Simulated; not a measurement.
# linear Li chain: one bond drawn out, part 2 of 4

Aim: how does the conductance of a linear Li chain fall as one bond is opened?

DFT revPBE, plane waves, PAW; relaxation of a chain's period (the session's first sound run).

So far. Step 2 (Relaxation of atoms and period): The cell's length comes to 3.038 Å with no moment. That is +28 % against the start, more than a small adjustment.

### Step 3. Bands of the perfect wire

This step: DFT revPBE, plane waves, PAW; channels and complex bands of a perfect chain.

At the relaxed period the Bloch states of the perfect chain are found at each energy: those that move forward count the open channels, and those that decay describe how a disturbance dies away inside the wire itself. An energy step of 0.035 eV is under the 0.039 eV that the program asks for its thermal average at 300 K.

input.yaml reads:

```yaml
crystal:
  lattice:
    - [7.5, 0.0, 0.0]
    - [0.0, 7.5, 0.0]
    - [0.0, 0.0, 3.0381179238]
  atoms:
    - { symbol: Li, position: [0.5, 0.5, 0.0] }
kpoints:
  mp_grid: { grid: [1, 1, 27] }
scf:
  occupations: { method: fermi_dirac, width: 0.05 }
hamiltonian:
  xc: revpbe
output:
  transmission:
    e_range: [-2, 2]
    de: 0.035
    kmesh: [1, 1]
    reduced_basis: true
    leads: [[0, 0]]
```

Command:

```
$ dft run input.yaml --threads 4 --pin off --max-ram 8192MiB --backend cpu --events-out ev --progress --plain --runs-dir out
```

Numbers of over 12 decimals in the logs are rounded to 6 here.

Log:

```text
[...]
Crystal: 1 atoms, lattice volume = 170.894 Å³
Basis set: ecut = 420 eV, 3347 PW (Γ)
Bands: 6, of which v1, the nominal top of the filled ones, is band 2 counted from 1 (1 counted from 0)
Symmetry: 16 space group operations
[...]
k-points: 14 of 27
[...]
SCF iter   1: F=—  HF=-204.368724 eV  |F-HF|=—  |Δ(HF+E_count)|=         —  Δρ=7.29e-4  dr2=5.57e-3  ethr=1.77e-3  ⟨swp⟩=4.6  Hψ=683  notcnv=0
[...]
SCF iter   6: F=-204.366182 eV  HF=-204.366182 eV  |F-HF|=6.98e-9  |Δ(HF+E_count)|=   4.09e-7  Δρ=5.51e-7  dr2=2.46e-9  ethr=3.33e-9  ⟨swp⟩=3.8  Hψ=413  notcnv=0
SCF 1 converged in 6 iterations: F = -204.366182 eV  dr2 = 2.46e-9
[...]
transmission: 4 of 24 steps passed
transmission: 8 of 24 steps passed
[...]
transmission: 24 of 24 steps passed
SCF converged after 6 iterations
Free energy (F): -204.366182 eV
[...]
Internal energy: -204.360294 eV  (E = F + TS)
E sigma→0 (E₀):  -204.363238 eV
Entropy (-TS):   -0.005888 eV (-5.888 meV/atom)
Fermi energy:    -2.736397 eV
[...]
--- Band table (eV; the first three rows and the last of 14) ---
[...]
--- Transmission ---
  basis      : 497 plane waves across, 4 finite elements along
  points     : 1, standing for a mesh of 1 x 1
  filling    : by the input's occupations and mesh, since the crystals that have channels conduct as metals do. If one of these is a semiconductor, that mesh has misplaced its level
  energies   : 115 from -2.000000 to 1.990000 eV about the Fermi level, 0.035000 eV apart; the leads are filled to 0.000000 eV, and channels, transmission and decay are at -0.005000 eV
  crystal 0  : Li1, at the sites [0, 0], period 3.0381 Å: whole cells are its period
    offset         : up to 0.0000 Å between an atom of the period and one for which it stands
    filled         : 7.9 meV over the level at which it is neutral
    channels       : 1.000000e0 a spin
    conductance    : 1.3774e14 S/m² at 300 K; may be off by some 0.0 % by where its bands' edges are placed, 0.0 % from the distance to neutral
```

Wall time 6.5 s (4 threads of AMD EPYC 7R43, shared host); peak memory 0.43 GiB.

This step gave:

```yaml
energy_at_zero_smearing: -204.3632 eV
channels_at_the_energy_nearest_the_fermi_level_one_spin: 1
conductance_of_the_lead_as_this_run_defines_it: 1.0000 G₀
band_gap: 0 eV
```

Open channels of the lead, one spin against energy, zero at the Fermi level:

```
energy (eV)  open channels of the lead, one spin
     -0.810                                    0
     -0.600                                    1
     -0.390                                    1
     -0.215                                    1
     -0.005                                    1
      0.205                                    1
      0.415                                    1
      0.590                                    1
      0.800                                    1
      1.010                                    1
      1.185                                    1
      1.395                                    0
      1.605                                    0
      1.815                                    2
```

The slowest values at each energy, most degenerate partners merged, listed up to 1.5 1/Å. Table of Im kz of the slowest decaying states by energy, zero at the Fermi level:

```
energy (eV)  decay 1 (Å⁻¹)  decay 2 (Å⁻¹)  decay 3 (Å⁻¹)  decay 4 (Å⁻¹)
     -2.000          0.641           1.00           1.25           1.27
     -1.790          0.585          0.974           1.22           1.24
     -1.615          0.534          0.950           1.21           1.22
     -1.405          0.465          0.921           1.18           1.20
     -1.195          0.383          0.890           1.16           1.17
     -0.985          0.276          0.858           1.14           1.14
     -0.810          0.129          0.831           1.11           1.12
     -0.600          0.796           1.09           1.09           1.30
     -0.390          0.761           1.06           1.07           1.28
     -0.215          0.730           1.04           1.04           1.26
     -0.005          0.690           1.01           1.02           1.24
      0.205          0.649          0.980          0.988           1.21
      0.415          0.604          0.948          0.960           1.19
      0.590          0.565          0.920          0.935           1.17
      0.800          0.513          0.885          0.905           1.15
      1.010          0.455          0.849          0.874           1.12
      1.185          0.401          0.818          0.848           1.10
      1.395         0.0299          0.323          0.778          0.815
      1.605          0.128          0.220          0.737          0.780
      1.815          0.168          0.692          0.744           1.02
```

By hand: the program gives 1.3774 × 10^14 S/m² over the cell's cross-section of 56.25 Å² = 5.625 × 10^-19 m², so one cell conducts 7.748 × 10^-5 S. Divided by G0 = 2e²/h = 7.748 × 10^-5 S this is 1.000 G0, a resistance of 12.9 kΩ.

At the computed energy nearest the Fermi level there are 1 channel a spin, and the thermal average gives 1.000 G₀.

### Step 4. The open system, stretch of the bond -0.2 Å, k-mesh 1×1×4

This step: DFT revPBE, plane waves, PAW; transmission of a junction in a chain.

System of this step: linear Li chain. The cell holds 13 atoms: 13 Li. Its edges and angles: a = 7.500 Å, b = 7.500 Å, c = 39.296 Å, α = 90.0°, β = 90.0°, γ = 90.0°. Vacuum lies along a and b. The structure's axis is c.

The cell is now read as a scatterer between two semi-infinite leads, named by two sites one period apart. The scattering states in its self-consistent potential are matched to the leads' states at each energy. One point across is taken, as for a wire in vacuum.

input.yaml reads:

```yaml
crystal:
  lattice:
    - [7.5, 0.0, 0.0]
    - [0.0, 7.5, 0.0]
    - [0.0, 0.0, 39.29553301]
  atoms:
    - { symbol: Li, position: [0.5, 0.5, 0.0] }
    - { symbol: Li, position: [0.5, 0.5, 0.077314587] }
    - { symbol: Li, position: [0.5, 0.5, 0.154629175] }
    - { symbol: Li, position: [0.5, 0.5, 0.231943762] }
    - { symbol: Li, position: [0.5, 0.5, 0.30925835] }
    - { symbol: Li, position: [0.5, 0.5, 0.386572937] }
    - { symbol: Li, position: [0.5, 0.5, 0.458797888] }
    - { symbol: Li, position: [0.5, 0.5, 0.536112475] }
    - { symbol: Li, position: [0.5, 0.5, 0.613427063] }
    - { symbol: Li, position: [0.5, 0.5, 0.69074165] }
    - { symbol: Li, position: [0.5, 0.5, 0.768056238] }
    - { symbol: Li, position: [0.5, 0.5, 0.845370825] }
    - { symbol: Li, position: [0.5, 0.5, 0.922685413] }
kpoints:
  mp_grid: { grid: [1, 1, 4] }
scf:
  occupations: { method: fermi_dirac, width: 0.05 }
hamiltonian:
  xc: revpbe
output:
  transmission:
    e_range: [-2, 2]
    de: 0.035
    kmesh: [1, 1]
    reduced_basis: true
    leads: [[12, 0]]
  dos: { projected: true, e_range: [-4, 3] }
  write_potential: true
  write_density: true
  volumetric_format: npy
```

Log:

```text
[...]
Crystal: 13 atoms, lattice volume = 2210.374 Å³
Basis set: ecut = 420 eV, 43291 PW (Γ)
Bands: 33, of which v1, the nominal top of the filled ones, is band 20 counted from 1 (19 counted from 0)
Symmetry: 16 space group operations
[...]
k-points: 3 of 4
[...]
SCF iter   1: F=—  HF=-2656.775447 eV  |F-HF|=—  |Δ(HF+E_count)|=         —  Δρ=7.36e-4  dr2=7.29e-2  ethr=1.77e-3  ⟨swp⟩=8.0  Hψ=501  notcnv=0  defer=1
[...]
SCF iter   7: F=-2656.742916 eV  HF=-2656.742916 eV  |F-HF|=2.34e-8  |Δ(HF+E_count)|=   1.13e-6  Δρ=5.84e-7  dr2=3.39e-8  ethr=2.56e-10  ⟨swp⟩=79.0  Hψ=1040  notcnv=0
SCF 1 converged in 7 iterations: F = -2656.742916 eV  dr2 = 3.39e-8
[...]
transmission: 49 of 294 steps passed
transmission: 98 of 294 steps passed
[...]
transmission: 294 of 294 steps passed
WARN: The input density's exchange-correlation potential varies sharply where the density is thin. Do not read a vacuum level from v_tot or v_xc, or from such a field of the output density. On a cell that repeats whose density bears no net charge and no dipole along the vacuum's axis use v_es (v_loc + v_h of the components); under efield.dipole_correction with no amplitude use v_es + v_field, which holds any external [...]
SCF converged after 7 iterations
Free energy (F): -2656.742916 eV
[...]
Internal energy: -2656.668754 eV  (E = F + TS)
E sigma→0 (E₀):  -2656.705835 eV
Entropy (-TS):   -0.074162 eV (-5.705 meV/atom)
Fermi energy:    -2.741090 eV
[...]
--- Band table (eV) ---
  k-point 0: bands = [... 16 lower, -3.2137, -3.2026, -2.8559, -2.8475, -2.3851, -2.3753, -1.8495, -1.8466, ... 9 higher]
  k-point 1: bands = [... 16 lower, -3.2764, -3.1312, -2.9527, -2.7433, -2.5068, -2.2493, -1.9810, -1.7199, ... 9 higher]
  k-point 2: bands = [... 16 lower, -3.3301, -3.0512, -3.0409, -2.6327, -2.6236, -2.1193, -2.1120, -1.6027, ... 9 higher]
--- Transmission ---
  basis      : 497 plane waves across, 49 finite elements along
  points     : 1, standing for a mesh of 1 x 1
[...]
crystal 0  : Li1, at the sites [12, 0], period 3.0381 Å, over 39.50 Å; its Hamiltonian steps by up to 0.8 meV
[...]
filled         : 1.5 meV over the level at which it is neutral
    channels       : 1.000000e0 a spin
[...]
junction   : crystal 0 to crystal 0, -1.52 to 34.74 Å
    transmission   : 9.965484e-1 a spin
    error estimate : 2.540021e-4 a spin from the reduction of the transverse basis, at the most 2.356501e-3 at 1.815000 eV
    conductance    : 1.3726e14 S/m² at 300 K (1.3726e14 on every other energy)
    error estimate : 0.0 % from the energy spacing and 0.0 % from band edges of the leads and from resonances (wavevectors taken as independent; lower de), 0.0 % from the reduction of the transverse basis, 0.0 % from the steps of its leads' Hamiltonians or their offsets (lay more layers), 0.0 % from the distance to neutral
    resistance     : 2.5538e-5 Ω µm² beyond half of each lead's own
```

Run time: 22 s. Hardware: 4 threads; peak memory 2 GiB.

Numbers from this step:

* energy at zero smearing: -2656.7058 eV
* transmission at the energy nearest the Fermi level, one spin: 0.9965
* step of the lead's Hamiltonian: 0.8 meV
* conductance of the junction: 0.9965 G₀

Transmission, one spin against energy, zero at the Fermi level:

energy (eV), transmission, one spin and a bar:
```
   -2.000       0.00 
   -1.895       0.00 
   -1.790       0.00 
   -1.685       0.00 
   -1.615       0.00 
   -1.510       0.00 
   -1.405       0.00 
   -1.300       0.00 
   -1.195       0.00 
   -1.090       0.00 
   -0.985       0.00 
   -0.915       0.00 
   -0.810       0.00 
   -0.705       0.92 ###############
   -0.600       0.97 ################
   -0.495       0.98 ################
   -0.390       0.99 ################
   -0.285       0.99 ################
   -0.215       0.99 ################
   -0.110       1.00 ################
   -0.005       1.00 ################
    0.100       1.00 ################
    0.205       1.00 ################
    0.310       1.00 ################
    0.415       1.00 ################
    0.485       1.00 ################
    0.590       1.00 ################
    0.695       1.00 ################
    0.800       1.00 ################
    0.905       1.00 ################
    1.010       1.00 ################
    1.045       1.00 ################
    1.115       1.00 ################
    1.185       1.00 ################
    1.290       0.99 ################
    1.395       0.00 
    1.500       0.00 
    1.605       0.00 
    1.710       0.00 
    1.815       1.50 ########################
    1.885       1.85 ##############################
```

Open channels of the lead, one spin against energy, zero at the Fermi level:

(Unchanged from step 3.)

Projected DOS an atom over height of the atomic layer and energy from the Fermi level. Layers: Li Li Li Li Li Li Li Li Li Li Li Li Li (hydrogen named only where alone); broadened by a Gaussian of 0.15 eV, since few k-points sample the long cell.

Ten even steps from '_' (0.00 states/eV) to '@' (1.41 states/eV), each cell a mean:
```
__________________________
::::::::::::::::::::::::::
::::::::::::::::::::::::::
--------------------------
--------------------------
==========================
++++++++++====++++++++++++
####**####****####**######
@@@@@@@@@@@@@@@@@@@@@@@@@@
==========++++============
__________________________
__________________________
__________________________
__________________________
__________________________
__________________________
__________________________
__________________________
__________________________
__________________________
__________________________
__________________________
```
Columns: height of the atomic layer (Å) from 1.5e-9 to 36.3; rows upwards: energy from the Fermi level (eV) from -3.98 to 1.47.

By hand: the program gives 1.3726 × 10^14 S/m² over the cell's cross-section of 56.25 Å² = 5.625 × 10^-19 m², so one cell conducts 7.721 × 10^-5 S. Divided by G0 = 2e²/h = 7.748 × 10^-5 S this is 0.996 G0, a resistance of 13.0 kΩ.

The conductance is 0.996 G₀, with 1 channel a spin open in the lead. The lead's Hamiltonian steps by 0.8 meV, which the program lets pass, though it counts in the error estimate.

### Step 5. Transmission between the leads, stretch of the bond 0.3 Å, k-mesh 1×1×4

The bond is now opened by 0.3 Å, the other bonds kept.

The cell differs from the one that the last finished run ended in (c 39.296 → 39.796 Å).

input.yaml, the sections that differ from step 4:

```yaml
crystal:
  lattice:
    - [7.5, 0.0, 0.0]
    - [0.0, 7.5, 0.0]
    - [0.0, 0.0, 39.79553301]
  atoms:
    - { symbol: Li, position: [0.5, 0.5, 0.0] }
    - { symbol: Li, position: [0.5, 0.5, 0.07634319] }
    - { symbol: Li, position: [0.5, 0.5, 0.152686379] }
    - { symbol: Li, position: [0.5, 0.5, 0.229029569] }
    - { symbol: Li, position: [0.5, 0.5, 0.305372759] }
    - { symbol: Li, position: [0.5, 0.5, 0.381715948] }
    - { symbol: Li, position: [0.5, 0.5, 0.465597672] }
    - { symbol: Li, position: [0.5, 0.5, 0.541940862] }
    - { symbol: Li, position: [0.5, 0.5, 0.618284052] }
    - { symbol: Li, position: [0.5, 0.5, 0.694627241] }
    - { symbol: Li, position: [0.5, 0.5, 0.770970431] }
    - { symbol: Li, position: [0.5, 0.5, 0.847313621] }
    - { symbol: Li, position: [0.5, 0.5, 0.92365681] }
# kpoints, scf, hamiltonian, output: as in step 4
```

Log:

```text
[...]
Crystal: 13 atoms, lattice volume = 2238.499 Å³
Basis set: ecut = 420 eV, 43821 PW (Γ)
Bands: 33, of which v1, the nominal top of the filled ones, is band 20 counted from 1 (19 counted from 0)
Symmetry: 16 space group operations
[...]
k-points: 3 of 4
[...]
SCF iter   1: F=—  HF=-2656.778676 eV  |F-HF|=—  |Δ(HF+E_count)|=         —  Δρ=7.50e-4  dr2=8.64e-2  ethr=1.77e-3  ⟨swp⟩=10.7  Hψ=571  notcnv=0  defer=1
[...]
SCF iter   7: F=-2656.743606 eV  HF=-2656.743606 eV  |F-HF|=4.76e-8  |Δ(HF+E_count)|=   1.46e-6  Δρ=7.15e-7  dr2=4.43e-8  ethr=2.56e-10  ⟨swp⟩=37.3  Hψ=812  notcnv=0
SCF 1 converged in 7 iterations: F = -2656.743606 eV  dr2 = 4.43e-8
[...]
transmission: 50 of 300 steps passed
transmission: 100 of 300 steps passed
[...]
transmission: 300 of 300 steps passed
[...]
SCF converged after 7 iterations
Free energy (F): -2656.743606 eV
[...]
Internal energy: -2656.668048 eV  (E = F + TS)
E sigma→0 (E₀):  -2656.705827 eV
Entropy (-TS):   -0.075558 eV (-5.812 meV/atom)
Fermi energy:    -2.743115 eV
[...]
--- Band table (eV) ---
  k-point 0: bands = [... 16 lower, -3.2099, -3.1932, -2.8585, -2.8451, -2.3966, -2.3798, -1.8660, -1.8593, ... 9 higher]
  k-point 1: bands = [... 16 lower, -3.2684, -3.1261, -2.9509, -2.7454, -2.5129, -2.2592, -1.9943, -1.7355, ... 9 higher]
  k-point 2: bands = [... 16 lower, -3.3185, -3.0505, -3.0345, -2.6397, -2.6248, -2.1340, -2.1207, -1.6185, ... 9 higher]
--- Transmission ---
  basis      : 497 plane waves across, 50 finite elements along
  points     : 1, standing for a mesh of 1 x 1
[...]
filled         : 2.5 meV over the level at which it is neutral
    channels       : 1.000000e0 a spin
[...]
junction   : crystal 0 to crystal 0, -1.52 to 35.24 Å
    transmission   : 9.904998e-1 a spin
[...]
conductance    : 1.3642e14 S/m² at 300 K (1.3641e14 on every other energy)
[...]
resistance     : 7.0799e-5 Ω µm² beyond half of each lead's own
```

Wall time 22 s (4 threads); peak memory 2 GiB; 72 s of CPU time.

This step gave:

- transmission at the energy nearest the Fermi level, one spin: 0.9905
- step of the lead's Hamiltonian: 1.2 meV
- conductance of the junction: 0.9904 G₀

Transmission, one spin against energy, zero at the Fermi level:

energy (eV), transmission, one spin and a bar:
```
    -2.00       0.00 
    -1.90       0.00 
    -1.79       0.00 
    -1.69       0.00 
    -1.58       0.00 
    -1.48       0.00 
    -1.37       0.00 
    -1.23       0.00 
    -1.12       0.00 
    -1.02       0.00 
    -0.92       0.00 
    -0.81       0.00 
    -0.70       0.83 #############
    -0.60       0.94 ###############
    -0.49       0.96 ###############
    -0.39       0.97 ################
    -0.28       0.98 ################
    -0.18       0.99 ################
    -0.07       0.99 ################
    -0.01       0.99 ################
     0.07       0.99 ################
     0.17       0.99 ################
     0.28       0.99 ################
     0.38       0.99 ################
     0.48       0.99 ################
     0.59       0.99 ################
     0.69       1.00 ################
     0.80       1.00 ################
     0.91       1.00 ################
     1.01       1.00 ################
     1.08       1.00 ################
     1.11       1.00 ################
     1.22       1.00 ################
     1.36       0.95 ###############
     1.47       0.00 
     1.57       0.00 
     1.68       0.00 
     1.78       0.00 
     1.89       1.75 ############################
     1.99       1.87 ##############################
```

Projected DOS an atom over height of the atomic layer and energy from the Fermi level. Layers: Li Li Li Li Li Li Li Li Li Li Li Li Li (hydrogen named only where alone); broadened by a Gaussian of 0.15 eV, since few k-points sample the long cell.

Ten even steps from '0' (0.00 states/eV) to '9' (1.52 states/eV), each cell a mean:
```
0000000000000
1111111111111
2222222222222
3323333233232
3333333333333
4343443434434
4454554544444
6767777676666
9999889999999
4444334444444
0000000000000
0000000000000
0000000000000
0000000000000
0000000000000
0000000000000
0000000000000
0000000000000
0000000000000
0000000000000
0000000000000
0000000000000
```
Columns: height of the atomic layer (Å) from 3.04 to 39.8; rows upwards: energy from the Fermi level (eV) from -3.98 to 1.47.

The conductance is 0.990 G₀, with 1 channel a spin open in the lead. The conductance is 0.99 times that of the last run that gave one. The lead's Hamiltonian steps by 1.2 meV, which the program lets pass, though it counts in the error estimate.

(Part 2 of 4 ends here.)

[Logs are printed without paths, hosts, clocks, repeated set-up lines and the standing remarks that a program may print on its own settings, such as how far it seeks lower states.]

[Hosts, paths, dates, database ids (printed as entryN), source tags and the programs' standing remarks are cut or masked in the printed files.]
